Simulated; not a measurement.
**λ, α²F and ρ(T) of TiAgAu in the AlB2 type**

Aim: how strongly do electrons couple to phonons in TiAgAu in the AlB2 type, and what resistivity does that give?

Method: DFT PBEsol, scalar-relativistic, plane waves, PAW; PAW set soft_1.

The structure was built from a prototype and need not be the compound's stable phase.

**1. Starting point**

It takes space group P-6m2 (No. 187, hexagonal). The conventional cell has a = 3.846 Å, b = 3.846 Å, c = 4.038 Å, α = 90.00°, β = 90.00°, γ = 120.00°. Nearest to Ti lie 6 Ag at 3.00 Å and 6 Au at 3.00 Å. Nearest to Ag lie 3 Au at 2.22 Å and 6 Ti at 3.00 Å. Nearest to Au lie 3 Ag at 2.22 Å and 6 Ti at 3.00 Å. Farther neighbours are not listed.

As a file:

```cif
data_structure
_symmetry_space_group_name_H-M 'P-6m2'
_symmetry_Int_Tables_number 187
_cell_length_a 3.8462
_cell_length_b 3.8462
_cell_length_c 4.0385
_cell_angle_alpha 90.000
_cell_angle_beta 90.000
_cell_angle_gamma 120.000
_cell_volume 51.74
loop_
_atom_site_label
_atom_site_type_symbol
_atom_site_symmetry_multiplicity
_atom_site_Wyckoff_symbol
_atom_site_fract_x
_atom_site_fract_y
_atom_site_fract_z
_atom_site_occupancy
Ti1 Ti 1 a 0.00000 0.00000 0.00000 1
Ag1 Ag 1 d 0.33333 0.66667 0.50000 1
Au1 Au 1 f 0.66667 0.33333 0.50000 1
```

**2. Rough relaxation**

The start is far from rest, so a relaxation with loose thresholds does the first part.

input.yaml reads:

```yaml
crystal:
  lattice:
    - [3.84615, 0.0, 0.0]
    - [-1.92308, 3.33087, 0.0]
    - [0.0, 0.0, 4.03846]
  atoms:
    - { symbol: Ti, position: [0.0, 0.0, 0.0] }
    - { symbol: Ag, position: [0.33333333, 0.66666667, 0.5] }
    - { symbol: Au, position: [0.66666667, 0.33333333, 0.5] }
kpoints:
  mp_grid: { grid: [6, 6, 6] }
hamiltonian:
  xc: pbesol
  pseudopotentials: { kind: paw, paw: { folder: soft_1 }, xc_functional: pbe }
scf:
  occupations: { method: gaussian, width: 0.1 }
output:
  forces: true
  stress: true
  eigenvalues: true
relax:
  adjacent_minimum: "off"
  f_tol: 0.05
  max_steps: 80
  cell: { stress_tol: 0.5 }
```

Launch:

```console
> dft run input.yaml --threads 4 --pin off --max-ram 12288MiB --backend cpu --events-out ev --progress --plain --runs-dir out
```

Numbers of over 12 decimals in the logs are rounded to 6 here.

The program printed:

```text
The last accepted step is kept in <dir> (removed where the run ends without a failure and the disk answers)
Engine: dft, aarch64-unknown-linux-gnu
Pseudopotentials: kind: paw
Pseudopotential: Ti, paw, valence charge 12, recommended cutoff 420 eV (normal), soft_1/Ti.paw
Pseudopotential: Ag, paw, valence charge 19, recommended cutoff 420 eV (normal), soft_1/Ag.paw
Pseudopotential: Au, paw, valence charge 19, recommended cutoff 420 eV (normal), soft_1/Au.paw
Functional definition: PBEsol
  exchange = pbesol_x
  correlation = pbesol_c
Crystal: 3 atoms, lattice volume = 51.737 Å³
Basis set: ecut = 420 eV, 1009 PW (Γ), exchange–correlation on 54×54×54 points (8 copies of the dense FFT grid, shifted against one another)
Bands: 30, of which v1, the nominal top of the filled ones, is band 25 counted from 1 (24 counted from 0)
Symmetry: 12 space group operations
Space group: P-6m2 (ITA 187), of the structure as read, at distance tolerance 3.7e-5 Å
k-points: 28 of 216 (time reversal used)
Non-local potential: Ti, projectors of the file, l = 0: 3, l = 1: 2, l = 2: 3, l = 3: 1
Non-local potential: Ag, projectors of the file, l = 0: 3, l = 1: 2, l = 2: 2, l = 3: 1
Non-local potential: Au, projectors of the file, l = 0: 3, l = 1: 2, l = 2: 2, l = 3: 1
PAW form: soft (Blöchl's): semilocal exchange-correlation on the pseudo side does not see the compensation charge
PAW frozen core: Ti, regenerated for the run's functional, and the local potential with it (the file was generated under x = pbe(κ = 0.804, μ = 0.219515), c = pbe(β = 0.066725))
PAW frozen core: Ag, regenerated for the run's functional, and the local potential with it (the file was generated under x = pbe(κ = 0.804, μ = 0.219515), c = pbe(β = 0.066725))
PAW frozen core: Au, regenerated for the run's functional, and the local potential with it (the file was generated under x = pbe(κ = 0.804, μ = 0.219515), c = pbe(β = 0.066725))
PAW one-centre angular grid: Ti, 590 points (default); XC on 64 Gauss nodes
PAW one-centre angular grid: Ag, 590 points (default); XC on 64 Gauss nodes
PAW one-centre angular grid: Au, 590 points (default); XC on 64 Gauss nodes
Initial density: superposition of atomic densities (chi_scale 0.1, normalization cell, long waves kept (reshape's long-wave potential 0.00 eV rms))
Initial wavefunctions: pseudopotential atomic-orbital guess
Functional: x = pbesol(κ = 0.804, μ = 0.123457), c = pbesol(β = 0.046)
SCF iter   1: F=—  HF=-23013.287022 eV  |F-HF|=—  |Δ(HF+E_count)|=         —  Δρ=4.84e-1  dr2=2.42e2  ethr=3.10e-3  ⟨swp⟩=3.8  Hψ=2726  notcnv=0
preconditioner: auto → Kerker (q_TF=auto, 2.713 Å⁻¹)  [metal: Δε(μ)=0.018 eV  Ē_g=4.988 eV  σ=0.100 eV  W_gap=0.10  n_scr=20 (ndim 8)  ℏωp=26.3 eV  f_vac=0.000  D(μ)=5.58/eV (n_scr^D=70)]
SCF iter   2: F=—  HF=-23004.917824 eV  |F-HF|=—  |Δ(HF+E_count)|=    8.37e0  Δρ=2.26e-1  dr2=5.56e1  ethr=3.10e-3  ⟨swp⟩=2.7  Hψ=1762  notcnv=0  defer=3
SCF iter   3: F=—  HF=-23001.521195 eV  |F-HF|=—  |Δ(HF+E_count)|=    3.40e0  Δρ=9.48e-2  dr2=8.53e0  ethr=3.10e-3  ⟨swp⟩=2.9  Hψ=1563  notcnv=0  defer=1
SCF iter   4: F=—  HF=-23000.940890 eV  |F-HF|=—  |Δ(HF+E_count)|=   5.80e-1  Δρ=5.14e-2  dr2=2.83e0  ethr=3.10e-3  ⟨swp⟩=2.0  Hψ=1150  notcnv=0
SCF iter   5: F=—  HF=-23000.648387 eV  |F-HF|=—  |Δ(HF+E_count)|=   2.93e-1  Δρ=2.44e-2  dr2=5.89e-1  ethr=3.10e-3  ⟨swp⟩=2.0  Hψ=991  notcnv=0
SCF iter   6: F=—  HF=-23000.574622 eV  |F-HF|=—  |Δ(HF+E_count)|=   7.38e-2  Δρ=1.13e-2  dr2=1.34e-1  ethr=1.18e-3  ⟨swp⟩=1.5  Hψ=1053  notcnv=0  defer=1
SCF iter   7: F=—  HF=-23000.557383 eV  |F-HF|=—  |Δ(HF+E_count)|=   1.72e-2  Δρ=3.10e-3  dr2=9.63e-3  ethr=2.68e-4  ⟨swp⟩=1.8  Hψ=950  notcnv=0  defer=1
SCF iter   8: F=—  HF=-23000.556321 eV  |F-HF|=—  |Δ(HF+E_count)|=   1.06e-3  Δρ=9.75e-4  dr2=8.85e-4  ethr=1.93e-5  ⟨swp⟩=1.4  Hψ=874  notcnv=0  defer=1
SCF iter   9: F=—  HF=-23000.556232 eV  |F-HF|=—  |Δ(HF+E_count)|=   8.86e-5  Δρ=1.54e-4  dr2=1.41e-5  ethr=1.77e-6  ⟨swp⟩=2.0  Hψ=1010  notcnv=0  defer=1
SCF iter  10: F=—  HF=-23000.556282 eV  |F-HF|=—  |Δ(HF+E_count)|=   4.94e-5  Δρ=4.65e-5  dr2=1.01e-6  ethr=2.81e-8  ⟨swp⟩=2.1  Hψ=1197  notcnv=0  defer=1
SCF iter  11: F=-23000.556281 eV  HF=-23000.556281 eV  |F-HF|=7.78e-8  |Δ(HF+E_count)|=   2.26e-7  Δρ=1.27e-5  dr2=9.54e-8  ethr=2.00e-10  ⟨swp⟩=3.8  Hψ=3805  notcnv=0
SCF 1 converged in 11 iterations: F = -23000.556281 eV  dr2 = 9.54e-8
  greatest PAW one-centre occupation: 1.001 electrons in one spin orbital (limit 2), on the Ag atom at site 1 (counted from 0), in its partial waves of l = 0
relax step   1: F+E_penalty+E_count = -23000.55628135 eV  Δ(F+E_penalty+E_count) = +0.000e0 eV  max|allowed force component| = 1.619e-16 eV/Å  Δτ_max = 0.0000 Å  P = +45.337 GPa  Ω = 51.737 Å³  (11 SCF iters, dr2 threshold 1.00e-7 eV, accepted)
Crystal: 3 atoms, lattice volume = 56.209 Å³
Basis set: ecut = 420 eV, 1117 PW (Γ), exchange–correlation on 54×54×54 points (8 copies of the dense FFT grid, shifted against one another)
Initial density: handed on by an earlier stage of this run
Initial wavefunctions: those handed on with the density
iter 1 solved again at ethr=1.22e-3 eV; its pass at ethr=3.10e-3 eV (dr2=6.09e-1 eV) is discarded
SCF iter   1: F=—  HF=-23002.412953 eV  |F-HF|=—  |Δ(HF+E_count)|=         —  Δρ=2.17e-2  dr2=6.07e-1  ethr=1.22e-3  ⟨swp⟩=1.0  Hψ=4295  notcnv=0
preconditioner: auto → Kerker (q_TF=auto, 2.676 Å⁻¹)  [metal: Δε(μ)=0.012 eV  Ē_g=6.166 eV  σ=0.100 eV  W_gap=0.07  n_scr=20 (ndim 8)  ℏωp=25.3 eV  f_vac=0.000  D(μ)=3.54/eV (n_scr^D=28)]
SCF iter   2: F=—  HF=-23002.351609 eV  |F-HF|=—  |Δ(HF+E_count)|=   6.13e-2  Δρ=1.08e-2  dr2=1.73e-1  ethr=1.21e-3  ⟨swp⟩=2.0  Hψ=977  notcnv=0
SCF iter   3: F=—  HF=-23002.326022 eV  |F-HF|=—  |Δ(HF+E_count)|=   2.56e-2  Δρ=1.95e-3  dr2=2.76e-3  ethr=3.45e-4  ⟨swp⟩=1.4  Hψ=996  notcnv=0
SCF iter   4: F=—  HF=-23002.325548 eV  |F-HF|=—  |Δ(HF+E_count)|=   4.74e-4  Δρ=6.54e-4  dr2=3.44e-4  ethr=5.53e-6  ⟨swp⟩=2.3  Hψ=1391  notcnv=0
SCF iter   5: F=—  HF=-23002.325466 eV  |F-HF|=—  |Δ(HF+E_count)|=   8.21e-5  Δρ=2.46e-4  dr2=5.87e-5  ethr=6.88e-7  ⟨swp⟩=2.0  Hψ=1337  notcnv=0
SCF iter   6: F=—  HF=-23002.325476 eV  |F-HF|=—  |Δ(HF+E_count)|=   9.81e-6  Δρ=8.56e-5  dr2=6.43e-6  ethr=1.17e-7  ⟨swp⟩=2.0  Hψ=1134  notcnv=0
SCF iter   7: F=-23002.325475 eV  HF=-23002.325475 eV  |F-HF|=1.25e-7  |Δ(HF+E_count)|=   8.51e-7  Δρ=2.07e-5  dr2=2.76e-7  ethr=6.00e-10  ⟨swp⟩=3.7  Hψ=3692  notcnv=0
SCF 2 converged in 7 iterations: F = -23002.325475 eV  dr2 = 2.76e-7
[...]
[... from here on, the SCF cycles and remarks between the steps are left out ...]
relax step   4: F+E_penalty+E_count = -23003.93162792 eV  Δ(F+E_penalty+E_count) = -6.260e-1 eV  max|allowed force component| = 1.542e-16 eV/Å  Δτ_max = 0.0000 Å  P = +1.940 GPa  Ω = 56.539 Å³  energy of the carried Pulay correction = -2.775e-3 eV  (6 SCF iters, dr2 threshold 3.00e-7 eV, accepted)
relax step   5: F+E_penalty+E_count = -23004.42288765 eV  Δ(F+E_penalty+E_count) = -4.913e-1 eV  max|allowed force component| = 1.295e-16 eV/Å  Δτ_max = 0.0000 Å  P = -0.351 GPa  Ω = 55.129 Å³  energy of the carried Pulay correction = -2.304e-3 eV  (7 SCF iters, dr2 threshold 3.00e-7 eV, accepted)
relax step   6: F+E_penalty+E_count = -23004.82199927 eV  Δ(F+E_penalty+E_count) = -3.991e-1 eV  max|allowed force component| = 1.943e-16 eV/Å  Δτ_max = 0.0000 Å  P = -0.727 GPa  Ω = 53.230 Å³  energy of the carried Pulay correction = -1.570e-3 eV  (7 SCF iters, dr2 threshold 3.00e-7 eV, accepted)
relax step   7: F+E_penalty+E_count = -23005.18047626 eV  Δ(F+E_penalty+E_count) = -3.585e-1 eV  max|allowed force component| = 6.630e-17 eV/Å  Δτ_max = 0.0000 Å  P = -0.241 GPa  Ω = 51.095 Å³  energy of the carried Pulay correction = -6.827e-4 eV  (7 SCF iters, dr2 threshold 3.00e-7 eV, accepted)
relax step   8: F+E_penalty+E_count = -23005.41662341 eV  Δ(F+E_penalty+E_count) = -2.361e-1 eV  max|allowed force component| = 1.295e-16 eV/Å  Δτ_max = 0.0000 Å  P = +2.161 GPa  Ω = 48.904 Å³  energy of the carried Pulay correction = +2.792e-4 eV  (7 SCF iters, dr2 threshold 3.00e-7 eV, accepted)
relax step   9: F+E_penalty+E_count = -23005.46097274 eV  Δ(F+E_penalty+E_count) = -4.435e-2 eV  max|allowed force component| = 5.358e-17 eV/Å  Δτ_max = 0.0000 Å  P = +2.694 GPa  Ω = 48.107 Å³  energy of the carried Pulay correction = +5.790e-4 eV  (6 SCF iters, dr2 threshold 3.00e-7 eV, accepted)
relax step  10: F+E_penalty+E_count = -23005.46391550 eV  Δ(F+E_penalty+E_count) = -2.943e-3 eV  max|allowed force component| = 6.592e-17 eV/Å  Δτ_max = 0.0000 Å  P = -2.438 GPa  Ω = 49.626 Å³  energy of the carried Pulay correction = -1.833e-4 eV  (6 SCF iters, dr2 threshold 3.00e-7 eV, accepted)
relax step  11: F+E_penalty+E_count = -23005.47072075 eV  Δ(F+E_penalty+E_count) = -6.805e-3 eV  max|allowed force component| = 5.821e-17 eV/Å  Δτ_max = 0.0000 Å  P = +0.064 GPa  Ω = 48.860 Å³  energy of the carried Pulay correction = +2.035e-4 eV  (6 SCF iters, dr2 threshold 3.00e-7 eV, accepted)
relax step  12: F+E_penalty+E_count = -23005.52716889 eV  Δ(F+E_penalty+E_count) = -5.645e-2 eV  max|allowed force component| = 5.705e-17 eV/Å  Δτ_max = 0.0000 Å  P = +2.074 GPa  Ω = 48.860 Å³  stress off target by 3.02e0 GPa  SCF on the basis re-selected at this cell (its energy is not comparable with the rows above)  (6 SCF iters)
relax step  13: F+E_penalty+E_count = -23005.53407755 eV  Δ(F+E_penalty+E_count) = -6.909e-3 eV  max|allowed force component| = 8.789e-17 eV/Å  Δτ_max = 0.0000 Å  P = +0.042 GPa  Ω = 49.487 Å³  energy of the carried Pulay correction = -2.649e-4 eV  (6 SCF iters, dr2 threshold 3.00e-7 eV, accepted)
iter 1 solved again at ethr=7.25e-9 eV; its pass at ethr=3.10e-3 eV (dr2=3.63e-6 eV) is discarded
SCF iter   1: F=—  HF=-23005.534323 eV  |F-HF|=—  |Δ(HF+E_count)|=         —  Δρ=8.68e-5  dr2=1.51e-7  ethr=7.25e-9  ⟨swp⟩=3.1  Hψ=5066  notcnv=0
preconditioner: auto → none  [metal: Δε(μ)=0.032 eV  Ē_g=6.368 eV  σ=0.100 eV  W_gap=0.18  n_scr=8 (ndim 8)  ℏωp=26.9 eV  f_vac=0.000  D(μ)=3.30/eV (n_scr^D=32)]
SCF iter   2: F=—  HF=-23005.534321 eV  |F-HF|=—  |Δ(HF+E_count)|=   2.12e-6  Δρ=4.30e-5  dr2=3.27e-8  ethr=3.01e-10  ⟨swp⟩=2.1  Hψ=1543  notcnv=0
SCF iter   3: F=—  HF=-23005.534321 eV  |F-HF|=—  |Δ(HF+E_count)|=   1.19e-7  Δρ=5.53e-6  dr2=4.28e-9  ethr=6.54e-11  ⟨swp⟩=2.1  Hψ=1189  notcnv=0
iter 4 did not close the SCF: its close was put off for the readings that it lacked (scf_convergence_deferred on its scf_iter line)
SCF iter   4: F=-23005.534321 eV  HF=-23005.534321 eV  |F-HF|=5.09e-11  |Δ(HF+E_count)|=  5.75e-10  Δρ=1.11e-6  dr2=9.66e-11  ethr=8.57e-12  ⟨swp⟩=2.1  Hψ=1241  notcnv=0
iter 5 did not close the SCF: its close was put off for the readings that it lacked (scf_convergence_deferred on its scf_iter line)
SCF iter   5: F=-23005.534321 eV  HF=-23005.534321 eV  |F-HF|=7.28e-12  |Δ(HF+E_count)|=  7.64e-11  Δρ=2.59e-7  dr2=1.55e-11  ethr=1.00e-12  ⟨swp⟩=1.0  Hψ=840  notcnv=0
SCF iter   6: F=-23005.534321 eV  HF=-23005.534321 eV  |F-HF|=7.28e-12  |Δ(HF+E_count)|=  1.09e-11  Δρ=3.59e-8  dr2=6.11e-13  ethr=1.00e-12  ⟨swp⟩=1.0  Hψ=1792  notcnv=0
SCF 14 converged in 6 iterations: F = -23005.534321 eV  dr2 = 6.11e-13
relax step  14: F+E_penalty+E_count = -23005.53432092 eV  Δ(F+E_penalty+E_count) = -2.434e-4 eV  max|allowed force component| = 1.033e-16 eV/Å  Δτ_max = 0.0000 Å  P = +0.038 GPa  Ω = 49.487 Å³  stress off target by 4.69e-1 GPa  SCF on the basis re-selected at this cell (its energy is not comparable with the rows above)  (6 SCF iters)
basis re-selected at this cell: Δ(F+E_penalty+E_count) = -2.434e-4 eV, ΔP = -0.004 GPa vs the last step (what re-selecting the basis moved, of the pressure what is left beyond the Pulay correction that the steps carried, after the strain that the cell walked since its last selection, with what the two solves' SCF thresholds leave and, on support functions, any second-order correction that the steps lacked; it is no m [...]
SCF converged after 6 iterations
Free energy (F): -23005.534321 eV
Harris-Foulkes:  -23005.534321 eV  (|F-HF|=7.28e-12)
Internal energy: -23005.517812 eV  (E = F + TS)
E sigma→0 (E₀):  -23005.526067 eV
Entropy (-TS):   -0.016509 eV (-5.503 meV/atom)
Fermi energy:    17.835643 eV
--- Per-component energies (eV) ---
  E_band       = -608.202787
  E_kinetic    = 1324.438542
  E_local      = -4822.253162  (includes V_loc(G=0)·N_el)
  E_nonlocal   = 194.802155
  E_hartree    = 2184.959767
  E_xc         = -489.039543
  E_vxc        = -609.135859  (∫ρ·V_xc dr)
  E_paw        = -14491.934954  (= ΣΔE_a)
  E_vpaw       = -1065.975929  (= ΣTr[D̂ρ^β])
  E_aug_tail   = 0.001899  (compensation charges beyond the density's cutoff)
  E_ewald      = -6907.264169
  E_core_change = 0.771652  (= ΣΔE_core)
  E_smearing   = -0.016509  (= −TS)
  E_closure    = -0.000000  (closes the sum)
  Σ components = -23005.534321   (vs F -23005.534321, Δ=0.00e0)
--- Forces (eV/Å), atoms counted from 1 ---
  atom   1  Ti    -0.00000000    -0.00000000    -0.00000000
  atom   2  Ag     0.00000000     0.00000000     0.00000000
  atom   3  Au    -0.00000000     0.00000000    -0.00000000
  max |Σ_I F_I| component: 2.31e-17 eV/Å
--- Stress (GPa, compression-positive) ---
       -0.177503      -0.000000       0.000000
       -0.000000      -0.177503      -0.000000
        0.000000      -0.000000       0.469411
  P = ⅓ Tr σ = 0.0381 GPa (0.381 kbar)
--- Band table (eV; the first three rows and the last of 28) ---
  k-point 0: bands = [... 21 lower, 14.7954, 14.7954, 16.9279, 16.9296, 16.9296, 20.3134, 20.3134, 22.1433, ... 1 higher]
  k-point 1: bands = [... 21 lower, 14.3018, 14.3018, 17.6822, 17.7958, 17.7958, 19.6594, 19.6594, 22.3336, ... 1 higher]
  k-point 2: bands = [... 21 lower, 13.5393, 14.6820, 18.7991, 18.7991, 19.0578, 19.0578, 19.0786, 22.7424, ... 1 higher]
  k-point 27: bands = [... 21 lower, 15.1899, 17.0932, 17.6502, 17.8575, 18.0085, 19.2906, 20.4477, 21.1220, ... 1 higher]
--- Relaxed structure (12 steps of the walk, 12 accepted, 2 SCFs on fresh bases) ---
  F+E_penalty+E_count = -23005.53432092 eV   max|allowed force component| = 1.033e-16 eV/Å   (the final SCF, on the basis selected at the relaxed cell)
  cell:  # Å, volume = 49.4871 Å³
    - [4.597215, 3.4504641657930864e-6, -9.623083684942531e-18]
    - [-2.298610, 3.981303, 4.8115480974759165e-18]
    - [-1.010423442719714e-17, 0, 2.703781]
  atoms:
    - { symbol: Ti, position: [0, 0, 0] }
    - { symbol: Ag, position: [0.333333, 0.666667, 0.500000] }
    - { symbol: Au, position: [0.666667, 0.333333, 0.500000] }
```

Wall time 20 s (4 threads of Arm Neoverse V1, shared host); peak memory 0.41 GiB; 74 s of CPU time.

Step by step:

```csv
step,energy less that of the first step (eV),largest force component (eV/Å),pressure (GPa),volume (Å³)
1,0.0000,0.0000,45.34,51.74
2,-1.7692,0.0000,17.96,56.21
3,-2.7494,0.0000,7.09,57.08
4,-3.3753,0.0000,1.94,56.54
5,-3.8666,0.0000,-0.35,55.13
6,-4.2657,0.0000,-0.73,53.23
7,-4.6242,0.0000,-0.24,51.09
8,-4.8603,0.0000,2.16,48.90
9,-4.9047,0.0000,2.69,48.11
10,-4.9076,0.0000,-2.44,49.63
11,-4.9144,0.0000,0.06,48.86
12*,-4.9709,0.0000,2.07,48.86
13,-4.9778,0.0000,0.04,49.49
14*,-4.9780,0.0000,0.04,49.49
```

Relaxation steps marked * repeat the geometry before them on a plane-wave basis chosen anew for their cell, so energy and pressure can jump there.

The run keeps the 12 symmetry operations that it works with, so distortions that break them were not tested.

| cell as run | before | after | change |
| --- | --- | --- | --- |
| a (Å) | 3.846 | 4.597 | +19.5 % |
| b (Å) | 3.846 | 4.597 | +19.5 % |
| c (Å) | 4.038 | 2.704 | -33.0 % |
| volume (Å³/atom) | 17.25 | 16.50 | -4.3 % |

The relaxed structure:

```xyz
3
Lattice="4.5972 0.0000 0.0000 -2.2986 3.9813 0.0000 0.0000 0.0000 2.7038" Properties=species:S:1:pos:R:3 pbc="T T T"
Ti    0.0000    0.0000    0.0000
Ag    0.0000    2.6542    1.3519
Au    2.2986    1.3271    1.3519
```

This step gave:

| Item | Value |
| --- | --- |
| pressure | 0.03814 GPa |
| volume per atom | 16.50 Å³/atom |
| metallic on mesh | yes |
| gap on the k-mesh | 0 eV |

The largest force is now zero by symmetry and the largest stress component 0.47 GPa.

**3. Relaxation**

Lattice constant and positions set the bands and the force constants, so the cell is relaxed first.

input.yaml, the sections that differ from step 2:

```yaml
crystal:
  lattice:
    - [4.5972146189, 3.4505e-06, 0.0]
    - [-2.2986102976, 3.9813029214, 0.0]
    - [0.0, 0.0, 2.7037811777]
  atoms:
    - { symbol: Ti, position: [0.0, 0.0, 0.0] }
    - { symbol: Ag, position: [0.3333333333, 0.6666666667, 0.5] }
    - { symbol: Au, position: [0.6666666667, 0.3333333333, 0.5] }
kpoints:
  mp_grid: { grid: [9, 9, 12] }
relax:
  adjacent_minimum: "off"
  f_tol: 0.005
  max_steps: 80
  cell: { stress_tol: 0.05 }
# hamiltonian, scf, output: as in step 2
```

The program printed:

```text
[the first part of the log is left out]
  E_paw        = -14491.823657  (= ΣΔE_a)
  E_vpaw       = -1065.820400  (= ΣTr[D̂ρ^β])
  E_aug_tail   = 0.001900  (compensation charges beyond the density's cutoff)
  E_ewald      = -6910.774184
  E_core_change = 0.771652  (= ΣΔE_core)
  E_smearing   = -0.010618  (= −TS)
  E_closure    = 0.000000  (closes the sum)
  Σ components = -23005.599369   (vs F -23005.599369, Δ=0.00e0)
[...]
--- Stress (GPa, compression-positive) ---
        0.000062       0.000000      -0.000000
        0.000000       0.000062       0.000000
       -0.000000       0.000000       0.037886
  P = ⅓ Tr σ = 0.0127 GPa (0.127 kbar)
--- Band table (eV; the first three rows and the last of 84) ---
[...]
--- Relaxed structure (4 steps of the walk, 4 accepted, 1 SCFs on fresh bases) ---
[...]
cell:  # Å, volume = 49.4138 Å³
    - [4.591222, 3.44596136540514e-6, 0]
    - [-2.295614, 3.976113, 0]
    - [0, 0, 2.706828]
  atoms:
    - { symbol: Ti, position: [0, 0, 0] }
    - { symbol: Ag, position: [0.333333, 0.666667, 0.5] }
    - { symbol: Au, position: [0.666667, 0.333333, 0.5] }
```

Wall time 20 s (4 threads); peak memory 0.5 GiB.

The steps of the relaxation:

| step | energy less that of the first step (eV) | largest force component (eV/Å) | pressure (GPa) | volume (Å³) |
| --- | --- | --- | --- | --- |
| 1 | 0.0000 | 0.0000 | -0.21 | 49.49 |
| 2 | -0.0001 | 0.0000 | 0.32 | 49.32 |
| 3 | -0.0003 | 0.0000 | -0.05 | 49.43 |
| 4 | -0.0003 | 0.0000 | 0.01 | 49.41 |
| 5 | -0.0002 | 0.0000 | 0.01 | 49.41 |

The log counts 1 steps on a newly chosen plane-wave basis, not all of them marked here; energy and pressure can jump at such steps.

| conventional cell, symmetrised | before | after | change |
| --- | --- | --- | --- |
| a (Å) | 4.597 | 4.591 | -0.1 % |
| b (Å) | 4.597 | 4.591 | -0.1 % |
| c (Å) | 2.704 | 2.707 | +0.1 % |
| volume (Å³/atom) | 16.50 | 16.47 | -0.1 % |

Final coordinates:

```cif
data_structure
_symmetry_space_group_name_H-M 'P 1'
_symmetry_Int_Tables_number 1
_cell_length_a 4.5912
_cell_length_b 4.5912
_cell_length_c 2.7068
_cell_angle_alpha 90.000
_cell_angle_beta 90.000
_cell_angle_gamma 120.000
_cell_volume 49.41
loop_
_atom_site_label
_atom_site_type_symbol
_atom_site_fract_x
_atom_site_fract_y
_atom_site_fract_z
_atom_site_occupancy
Ti1 Ti 0.00000 0.00000 0.00000 1
Ag2 Ag 0.33333 0.66667 0.50000 1
Au3 Au 0.66667 0.33333 0.50000 1
```

This step gave:

```
pressure        : 0.01267 GPa
volume per atom : 16.47 Å³/atom
```

The largest force is now zero by symmetry and the largest stress component 0.038 GPa.

(Continued in part 2 of 4.)

[Logs are printed without paths, hosts, clocks, repeated set-up lines and the standing remarks that a program may print on its own settings, such as how far it seeks lower states.]

[Hosts, paths, dates, database ids (printed as entryN), source tags and the programs' standing remarks are cut or masked in the printed files.]
